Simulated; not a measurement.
## 1T-SnI2 monolayer in a perpendicular field

What dipole does a perpendicular field induce in the 1T-SnI2 monolayer, and does the gap follow? A positive field points along +c.

Main program and level: unnamed code; plane-wave DFT, PBE-D3(BJ), built-in PAW.

### 1. The starting structure

The cell holds 3 atoms: 2 I and 1 Sn. Cell: a = 4.590 Å, b = 4.590 Å, c = 34.589 Å, α = 90.0°, β = 90.0°, γ = 120.0°. Vacuum lies along c.

### 2. Relaxation

The starting cell is a guess, so the in-plane lattice and the atoms are relaxed first, with the slab cut off from its images along the normal.

File input.yaml:

```yaml
crystal:
  lattice:
    - [4.59, 0.0, 0.0]
    - [-2.295, 3.9750566034, 0.0]
    - [0.0, 0.0, 34.5888543835]
  atoms:
    - { symbol: I, position: [0.6666666667, 0.3333333333, 0.4741411733] }
    - { symbol: Sn, position: [0.0, 0.0, 0.5] }
    - { symbol: I, position: [0.3333333333, 0.6666666667, 0.5258588267] }
  periodic: [true, true, false]
kpoints:
  mp_grid: { grid: [12, 12, 1] }
hamiltonian:
  xc: pbe
  dispersion: d3bj
scf:
  occupations: { method: fermi_dirac, width: 0.05 }
  convergence: { dr2_threshold: 1.0e-09 }
relax:
  f_tol: 0.004
  max_steps: 90
  cell: {}
output:
  write_potential: true
  write_density: true
  volumetric_format: npy
```

On the command line:

```sh
dft run input.yaml --threads 2 --pin off --max-ram 3072MiB --backend cpu --events-out ev --progress --plain --runs-dir out
```

Numbers of over 12 decimals in the logs are rounded to 6 here.

What it wrote:

```text
Warning: relax.cell: scf.convergence.dr2_threshold = 1e-9 eV is looser than the 2.15862920333e-10 eV advised for a relaxation that steers and ends on the stress (1e-10 eV for each atom of the cell: 3, times the square of relax.cell.stress_2d_tol = 0.05 N/m over 11.8 Å (the atoms' height at the walk's start and 5 Å past either face), 4.241e-2 GPa, over a crystal's default 0.05). What an SCF threshold leaves in a stress goes as its square root, and in the free energy as the threshold itself, and one threshold admits the most on a small cell: [figures from the program's tests cut] Set scf.convergence.dr2_threshold to 2.15862920333e-10 eV or tighter. [rest of the remark cut]
Engine: dft, aarch64-unknown-linux-gnu
Pseudopotentials: kind: paw
Pseudopotential: I, paw, valence charge 17, recommended cutoff 420 eV (normal), I.paw
Pseudopotential: Sn, paw, valence charge 14, recommended cutoff 420 eV (normal), Sn.paw
Functional definition: PBE
  parameter kappa = 0.804
  parameter beta = 0.066725
  exchange = pbe_x(kappa = kappa, mu = beta*pi^2/3)
  correlation = pbe_c(beta = beta)
Crystal: 3 atoms, lattice volume = 631.091 Å³
Basis set: ecut = 420 eV, 12433 PW (Γ), exchange–correlation on 64×64×480 points (8 copies of the dense FFT grid, shifted against one another)
Bands: 29, of which v1, the nominal top of the filled ones, is band 24 counted from 1 (23 counted from 0)
Symmetry: 12 space group operations
Space group: P-3m1 (ITA 164), of the structure as read, at distance tolerance 8.6e-5 Å
k-points: 19 of 144
Non-local potential: I, projectors of the file, l = 0: 2, l = 1: 2, l = 2: 2, l = 3: 2
Non-local potential: Sn, projectors of the file, l = 0: 2, l = 1: 2, l = 2: 2, l = 3: 2
PAW form: soft (Blöchl's): semilocal exchange-correlation on the pseudo side does not see the compensation charge
PAW one-centre angular grid: I, 590 points (default); XC on 64 Gauss nodes
PAW one-centre angular grid: Sn, 590 points (default); XC on 64 Gauss nodes
Initial density: superposition of atomic densities (neutral atoms: chi_scale 0, normalization atom), corrected by the library's trained network
Initial wavefunctions: pseudopotential atomic-orbital guess
Functional: x = pbe(κ = 0.804, μ = 0.219515), c = pbe(β = 0.066725)
SCF iter   1: F=—  HF=-21048.634666 eV  |F-HF|=—  |Δ(HF+E_count)|=         —  Δρ=1.11e-3  dr2=6.37e-3  ethr=1.77e-3  ⟨swp⟩=16.3  Hψ=4224  notcnv=0
preconditioner: auto → Resta (q_TF=auto, 1.776 Å⁻¹)  ε∞=1.4  [insulator: Δε(μ)=0.953 eV  Ē_g=8.827 eV  σ=0.050 eV  W_gap=1.00  n_scr=72 (ndim 8)  ℏωp=5.9 eV  f_vac=0.828  D(μ)=0.00/eV (n_scr^D=0)  ε∞_Penn≈1.4  vacuum switching on, ρ_ref=5.7e-3 e/Å³]
SCF iter   2: F=—  HF=-21048.636029 eV  |F-HF|=—  |Δ(HF+E_count)|=   1.36e-3  Δρ=6.16e-4  dr2=1.41e-3  ethr=1.33e-5  ⟨swp⟩=4.0  Hψ=1628  notcnv=0  defer=5
SCF iter   3: F=—  HF=-21048.637645 eV  |F-HF|=—  |Δ(HF+E_count)|=   1.62e-3  Δρ=1.33e-4  dr2=9.67e-5  ethr=2.95e-6  ⟨swp⟩=4.8  Hψ=1333  notcnv=0  defer=5
SCF iter   4: F=—  HF=-21048.637739 eV  |F-HF|=—  |Δ(HF+E_count)|=   9.35e-5  Δρ=3.40e-5  dr2=4.77e-6  ethr=2.01e-7  ⟨swp⟩=4.4  Hψ=1602  notcnv=0  defer=5
SCF iter   5: F=—  HF=-21048.637809 eV  |F-HF|=—  |Δ(HF+E_count)|=   7.01e-5  Δρ=9.69e-6  dr2=7.18e-7  ethr=9.94e-9  ⟨swp⟩=2.9  Hψ=1065  notcnv=0  defer=5
SCF iter   6: F=—  HF=-21048.637809 eV  |F-HF|=—  |Δ(HF+E_count)|=   3.37e-7  Δρ=3.24e-6  dr2=9.55e-8  ethr=1.50e-9  ⟨swp⟩=3.1  Hψ=1173  notcnv=0  defer=5
SCF iter   7: F=—  HF=-21048.637809 eV  |F-HF|=—  |Δ(HF+E_count)|=   8.48e-9  Δρ=5.22e-7  dr2=1.70e-9  ethr=1.99e-10  ⟨swp⟩=2.9  Hψ=1154  notcnv=0  defer=5
SCF iter   8: F=-21048.637809 eV  HF=-21048.637809 eV  |F-HF|=1.43e-9  |Δ(HF+E_count)|=   1.91e-8  Δρ=1.81e-7  dr2=2.82e-10  ethr=2.08e-12  ⟨swp⟩=13.2  Hψ=4214  notcnv=0
SCF 1 converged in 8 iterations: F = -21048.637809 eV  dr2 = 2.82e-10
  greatest PAW one-centre occupation: 0.999 electrons in one spin orbital (limit 2), on the I atom at site 2 (counted from 0), in its partial waves of l = 2
relax step   1: F+E_penalty+E_count = -21048.63780913 eV  Δ(F+E_penalty+E_count) = +0.000e0 eV  max|allowed force component| = 4.184e0 eV/Å  Δτ_max = 0.0000 Å  P = +16.012 N/m  Ω = 631.091 Å³  fix = [c, alpha, beta]  reactions: c +0.000 N/m  (8 SCF iters, accepted)
Crystal: 3 atoms, lattice volume = 645.654 Å³
Basis set: ecut = 420 eV, 12673 PW (Γ), exchange–correlation on 64×64×480 points (8 copies of the dense FFT grid, shifted against one another)
Initial density: handed on by an earlier stage of this run
Initial wavefunctions: those handed on with the density
iter 1 solved again at ethr=7.85e-5 eV; its pass at ethr=3.10e-3 eV (dr2=3.77e-2 eV) is discarded
SCF iter   1: F=—  HF=-21050.355857 eV  |F-HF|=—  |Δ(HF+E_count)|=         —  Δρ=1.56e-3  dr2=3.80e-2  ethr=7.85e-5  ⟨swp⟩=3.3  Hψ=4362  notcnv=0
preconditioner: auto → Resta (q_TF=auto, 1.769 Å⁻¹)  ε∞=1.4  [insulator: Δε(μ)=1.223 eV  Ē_g=9.573 eV  σ=0.050 eV  W_gap=1.00  n_scr=72 (ndim 8)  ℏωp=6.2 eV  f_vac=0.821  D(μ)=0.00/eV (n_scr^D=0)  ε∞_Penn≈1.4  vacuum switching on, ρ_ref=6.6e-3 e/Å³]
SCF iter   2: F=—  HF=-21050.345559 eV  |F-HF|=—  |Δ(HF+E_count)|=   1.03e-2  Δρ=7.02e-4  dr2=2.15e-3  ethr=7.85e-5  ⟨swp⟩=3.7  Hψ=1026  notcnv=0
SCF iter   3: F=—  HF=-21050.345276 eV  |F-HF|=—  |Δ(HF+E_count)|=   2.83e-4  Δρ=2.99e-4  dr2=3.89e-4  ethr=4.47e-6  ⟨swp⟩=3.2  Hψ=1149  notcnv=0
SCF iter   4: F=—  HF=-21050.345392 eV  |F-HF|=—  |Δ(HF+E_count)|=   1.15e-4  Δρ=6.87e-5  dr2=1.62e-5  ethr=8.10e-7  ⟨swp⟩=2.4  Hψ=1006  notcnv=0
SCF iter   5: F=—  HF=-21050.345407 eV  |F-HF|=—  |Δ(HF+E_count)|=   1.57e-5  Δρ=1.80e-5  dr2=2.36e-6  ethr=3.38e-8  ⟨swp⟩=3.7  Hψ=1343  notcnv=0
SCF iter   6: F=—  HF=-21050.345475 eV  |F-HF|=—  |Δ(HF+E_count)|=   6.72e-5  Δρ=3.20e-6  dr2=4.38e-8  ethr=4.91e-9  ⟨swp⟩=3.4  Hψ=1136  notcnv=0
SCF iter   7: F=—  HF=-21050.345475 eV  |F-HF|=—  |Δ(HF+E_count)|=   4.36e-8  Δρ=1.39e-6  dr2=7.32e-9  ethr=9.12e-11  ⟨swp⟩=3.0  Hψ=1163  notcnv=0
SCF iter   8: F=-21050.345475 eV  HF=-21050.345475 eV  |F-HF|=1.48e-9  |Δ(HF+E_count)|=   4.91e-9  Δρ=1.91e-7  dr2=2.28e-10  ethr=2.08e-12  ⟨swp⟩=9.9  Hψ=4377  notcnv=0
SCF 2 converged in 8 iterations: F = -21050.345475 eV  dr2 = 2.28e-10
relax step   2: F+E_penalty+E_count = -21050.34547463 eV  Δ(F+E_penalty+E_count) = -1.708e0 eV  max|allowed force component| = 2.885e0 eV/Å  Δτ_max = 0.1962 Å  P = +9.052 N/m  Ω = 645.654 Å³  energy of the carried Pulay correction = -5.927e-4 eV  fix = [c, alpha, beta]  reactions: c +0.000 N/m  (8 SCF iters, accepted)
Crystal: 3 atoms, lattice volume = 653.522 Å³
[...]
SCF 3 converged in 7 iterations: F = -21051.360450 eV  dr2 = 7.96e-10
relax step   3: F+E_penalty+E_count = -21051.36045040 eV  Δ(F+E_penalty+E_count) = -1.015e0 eV  max|allowed force component| = 1.854e0 eV/Å  Δτ_max = 0.1949 Å  P = +4.666 N/m  Ω = 653.522 Å³  energy of the carried Pulay correction = -9.073e-4 eV  fix = [c, alpha, beta]  reactions: c +0.000 N/m  (7 SCF iters, accepted)
[... from here on, the SCF cycles and remarks between the steps are left out ...]
relax step   4: F+E_penalty+E_count = -21051.93465696 eV  Δ(F+E_penalty+E_count) = -5.742e-1 eV  max|allowed force component| = 9.989e-1 eV/Å  Δτ_max = 0.1949 Å  P = +1.744 N/m  Ω = 657.383 Å³  energy of the carried Pulay correction = -1.060e-3 eV  fix = [c, alpha, beta]  reactions: c +0.000 N/m  (8 SCF iters, accepted)
relax step   5: F+E_penalty+E_count = -21052.18286105 eV  Δ(F+E_penalty+E_count) = -2.482e-1 eV  max|allowed force component| = 3.209e-1 eV/Å  Δτ_max = 0.1948 Å  P = -0.051 N/m  Ω = 652.663 Å³  energy of the carried Pulay correction = -8.731e-4 eV  fix = [c, alpha, beta]  reactions: c -0.000 N/m  (8 SCF iters, accepted)
relax step   6: F+E_penalty+E_count = -21052.23647574 eV  Δ(F+E_penalty+E_count) = -5.361e-2 eV  max|allowed force component| = 1.399e-2 eV/Å  Δτ_max = 0.1366 Å  P = -0.596 N/m  Ω = 634.415 Å³  energy of the carried Pulay correction = -1.365e-4 eV  fix = [c, alpha, beta]  reactions: c -0.000 N/m  (8 SCF iters, accepted)
relax step   7: F+E_penalty+E_count = -21052.24733298 eV  Δ(F+E_penalty+E_count) = -1.086e-2 eV  max|allowed force component| = 7.003e-2 eV/Å  Δτ_max = 0.0438 Å  P = -0.522 N/m  Ω = 620.623 Å³  energy of the carried Pulay correction = +4.346e-4 eV  fix = [c, alpha, beta]  reactions: c -0.000 N/m  (7 SCF iters, accepted)
relax step   8: F+E_penalty+E_count = -21052.25576392 eV  Δ(F+E_penalty+E_count) = -8.431e-3 eV  max|allowed force component| = 5.230e-2 eV/Å  Δτ_max = 0.0029 Å  P = +0.006 N/m  Ω = 604.493 Å³  energy of the carried Pulay correction = +1.119e-3 eV  fix = [c, alpha, beta]  reactions: c +0.000 N/m  (8 SCF iters, accepted)
relax step   9: F+E_penalty+E_count = -21052.25726594 eV  Δ(F+E_penalty+E_count) = -1.502e-3 eV  max|allowed force component| = 1.039e-3 eV/Å  Δτ_max = 0.0232 Å  P = -0.041 N/m  Ω = 600.316 Å³  energy of the carried Pulay correction = +1.299e-3 eV  fix = [c, alpha, beta]  reactions: c -0.000 N/m  (8 SCF iters, accepted)
relax step  10: F+E_penalty+E_count = -21052.25744139 eV  Δ(F+E_penalty+E_count) = -1.755e-4 eV  max|allowed force component| = 2.609e-4 eV/Å  Δτ_max = 0.0043 Å  P = +0.003 N/m  Ω = 598.011 Å³  energy of the carried Pulay correction = +1.398e-3 eV  fix = [c, alpha, beta]  reactions: c +0.000 N/m  (6 SCF iters, accepted)
Basis set: ecut = 420 eV, 11701 PW (Γ), exchange–correlation on 60×60×480 points (8 copies of the dense FFT grid, shifted against one another)
Initial wavefunctions: pseudopotential atomic-orbital guess (no wavefunctions were taken with the density)
iter 1 solved again at ethr=4.61e-6 eV; its pass at ethr=3.10e-3 eV (dr2=2.21e-3 eV) is discarded
SCF iter   1: F=—  HF=-21052.256659 eV  |F-HF|=—  |Δ(HF+E_count)|=         —  Δρ=1.77e-5  dr2=3.20e-7  ethr=4.61e-6  ⟨swp⟩=4.4  Hψ=5532  notcnv=0
eigensolver tolerance schedule: the retry pair's looser diagonalisation over-reported the residual by 6907.81 of it (diagonalisation noise at an unbounded share of the residual, at the tolerance the schedule requests for it); recorded, not acted on — ethr = c·dr2/N_el stays at c = 1.0e-1
preconditioner: auto → Resta (q_TF=auto, 1.792 Å⁻¹)  ε∞=1.5  [insulator: Δε(μ)=2.111 eV  Ē_g=8.818 eV  σ=0.050 eV  W_gap=1.00  n_scr=72 (ndim 8)  ℏωp=6.4 eV  f_vac=0.779  D(μ)=0.00/eV (n_scr^D=0)  ε∞_Penn≈1.5  vacuum switching on, ρ_ref=5.6e-3 e/Å³]
SCF iter   2: F=—  HF=-21052.256724 eV  |F-HF|=—  |Δ(HF+E_count)|=   6.56e-5  Δρ=8.85e-6  dr2=9.31e-8  ethr=6.67e-10  ⟨swp⟩=4.5  Hψ=1496  notcnv=0
SCF iter   3: F=—  HF=-21052.256725 eV  |F-HF|=—  |Δ(HF+E_count)|=   1.39e-7  Δρ=2.48e-6  dr2=1.04e-8  ethr=1.94e-10  ⟨swp⟩=2.9  Hψ=1095  notcnv=0
SCF iter   4: F=—  HF=-21052.256725 eV  |F-HF|=—  |Δ(HF+E_count)|=   1.36e-8  Δρ=5.27e-7  dr2=6.20e-9  ethr=2.16e-11  ⟨swp⟩=2.7  Hψ=935  notcnv=0
SCF iter   5: F=-21052.256725 eV  HF=-21052.256725 eV  |F-HF|=3.31e-10  |Δ(HF+E_count)|=  7.64e-10  Δρ=1.90e-7  dr2=1.28e-10  ethr=2.08e-12  ⟨swp⟩=15.2  Hψ=4490  notcnv=0
SCF 11 converged in 5 iterations: F = -21052.256725 eV  dr2 = 1.28e-10
relax step  11: F+E_penalty+E_count = -21052.25672453 eV  Δ(F+E_penalty+E_count) = +7.169e-4 eV  max|allowed force component| = 3.722e-4 eV/Å  Δτ_max = 0.0000 Å  P = -0.009 N/m  Ω = 598.011 Å³  fix = [c, alpha, beta]  reactions: c -0.000 N/m  stress off target by 9.20e-3 N/m on what of the cell is left free  SCF on the basis re-selected at this cell (its energy is not comparable with the rows above)  (5 SCF iters)
basis re-selected at this cell: Δ(F+E_penalty+E_count) = +7.169e-4 eV, ΔP = -0.012 N/m vs the last step (what re-selecting the basis moved, of the pressure what is left beyond the Pulay correction that the steps carried, after the strain that the cell walked since its last selection, with what the two solves' SCF thresholds leave and, on support functions, any second-order correction that the steps lacked; it is no measure of the basis error at this ecutwfc). The dense FFT grid was sized anew with the basis: this SCF ran on 30×30×240 points, the steps before it on 32×32×240, so part of this shift can come from that change (see relax.cell in the input reference). [rest of the remark cut]
SCF converged after 5 iterations
Free energy (F): -21052.256725 eV
Harris-Foulkes:  -21052.256725 eV  (|F-HF|=3.31e-10)
Internal energy: -21052.256725 eV  (E = F + TS)
E sigma→0 (E₀):  -21052.256725 eV
Fermi energy:    -4.724164 eV
--- Per-component energies (eV) ---
  E_band       = -1452.724593
  E_kinetic    = 561.018877
  E_local      = -86329.544708  (includes V_loc(G=0)·N_el)
  E_nonlocal   = -215.209048
  E_hartree    = 43031.387897
  E_xc         = -638.922679
  E_vxc        = -352.766769  (∫ρ·V_xc dr)
  E_paw        = -13763.100288  (= ΣΔE_a)
  E_vpaw       = -1178.997915  (= ΣTr[D̂ρ^β])
  E_aug_tail   = -0.000039  (compensation charges beyond the density's cutoff)
  E_ewald      = 36302.764194
  E_disp       = -0.650930  (pairwise vdW)
  E_smearing   = -0.000000  (= −TS)
  E_closure    = -0.000000  (closes the sum)
  Σ components = -21052.256725   (vs F -21052.256725, Δ=0.00e0)
--- Forces (eV/Å), atoms counted from 1 ---
  atom   1  I     -0.00000000     0.00000000    -0.00037220
  atom   2  Sn     0.00000000     0.00000000     0.00000000
  atom   3  I     -0.00000000    -0.00000000     0.00037220
  max |Σ_I F_I| component: 9.25e-18 eV/Å
--- 2D stress c σ (N/m, compression-positive) ---
       -0.009197       0.000000      -0.000000
        0.000000      -0.009197       0.000000
       -0.000000       0.000000      -0.000000
  P = ½ c Tr σ = -0.0092 N/m
--- Band table (eV; the first three rows and the last of 19) ---
  k-point 0: bands = [... 20 lower, -7.0464, -6.8671, -6.8671, -6.2161, -3.7505, -2.9142, -2.9142, -0.5731, ... 1 higher]
  k-point 1: bands = [... 20 lower, -7.1645, -7.0453, -6.8364, -6.0118, -3.5249, -2.9586, -2.8444, -0.4496, ... 1 higher]
  k-point 2: bands = [... 20 lower, -7.3863, -7.3414, -6.8411, -5.8615, -3.2881, -2.7277, -2.6776, -0.3333, ... 1 higher]
  k-point 18: bands = [... 20 lower, -8.6288, -7.3411, -7.3411, -6.0770, -2.4742, -2.4742, -1.8237, 0.9777, ... 1 higher]
--- Relaxed structure (10 steps of the walk, 10 accepted, 1 SCFs on fresh bases) ---
  F+E_penalty+E_count = -21052.25672453 eV   max|allowed force component| = 3.722e-4 eV/Å   (the final SCF, on the basis selected at the relaxed cell)
  cell:  # Å, volume = 598.0110 Å³
    - [4.468082, 0, 0]
    - [-2.234041, 3.869473, 0]
    - [0, 0, 34.5888543835]
  atoms:
    - { symbol: I, position: [0.666667, 0.333333, 0.445647] }
    - { symbol: Sn, position: [0, 0, 0.500000] }
    - { symbol: I, position: [0.333333, 0.666667, 0.554353] }
```

Elapsed: 2 min, on 2 threads of Arm Neoverse V1, shared host; peak memory 0.91 GiB; 3.9 min of CPU time.

The steps of the relaxation:

| step | energy less that of the first step (eV) | largest force component (eV/Å) | volume (Å³) |
| --- | --- | --- | --- |
| 1 | 0.0000 | 4.1844 | 631.09 |
| 2 | -1.7077 | 2.8854 | 645.65 |
| 3 | -2.7226 | 1.8543 | 653.52 |
| 4 | -3.2968 | 0.9989 | 657.38 |
| 5 | -3.5451 | 0.3209 | 652.66 |
| 6 | -3.5987 | 0.0140 | 634.42 |
| 7 | -3.6095 | 0.0700 | 620.62 |
| 8 | -3.6180 | 0.0523 | 604.49 |
| 9 | -3.6195 | 0.0010 | 600.32 |
| 10 | -3.6196 | 0.0003 | 598.01 |
| 11* | -3.6189 | 0.0004 | 598.01 |

Relaxation steps marked * repeat the geometry before them on a plane-wave basis chosen anew for their cell, so energy and pressure can jump there.

Forces are held to the 12 operations that the run works with; a distortion that breaks them can't arise in this run.

| cell as run | before | after | change |
| --- | --- | --- | --- |
| a (Å) | 4.590 | 4.468 | -2.7 % |
| b (Å) | 4.590 | 4.468 | -2.7 % |

The atoms that moved most (Å, along periodic axes as changes of fractional coordinates times the final cell, across vacuum about the mean position):

| atom | dx | dy | dz | length |
| --- | --- | --- | --- | --- |
| I3 | 0.000 | 0.000 | 0.986 | 0.986 |
| I1 | 0.000 | 0.000 | -0.986 | 0.986 |

The relaxed structure:

```xyz
3
Lattice="4.4681 0.0000 0.0000 -2.2340 3.8695 0.0000 0.0000 0.0000 34.5889" Properties=species:S:1:pos:R:3
I     2.2340    1.2898   15.4144
Sn    0.0000    0.0000   17.2944
I     0.0000    2.5796   19.1745
```

This step gave:

| Quantity | Value |
| --- | --- |
| gap on the k-mesh | 2.111 eV |

The lattice constant a goes from 4.590 to 4.468 Å.

(Part 1 of 2 ends here.)

[Logs are printed without paths, hosts, clocks, repeated set-up lines and the standing remarks that a program may print on its own settings, such as how far it seeks lower states.]

[Hosts, paths, dates, database ids (printed as entryN), source tags and the programs' standing remarks are cut or masked in the printed files.]

[Maps of the electrostatic potential energy from the program leave out the sawtooth potential of an applied field or a dipole correction, so their vacuum need not be flat; planar profiles and work functions include it.]
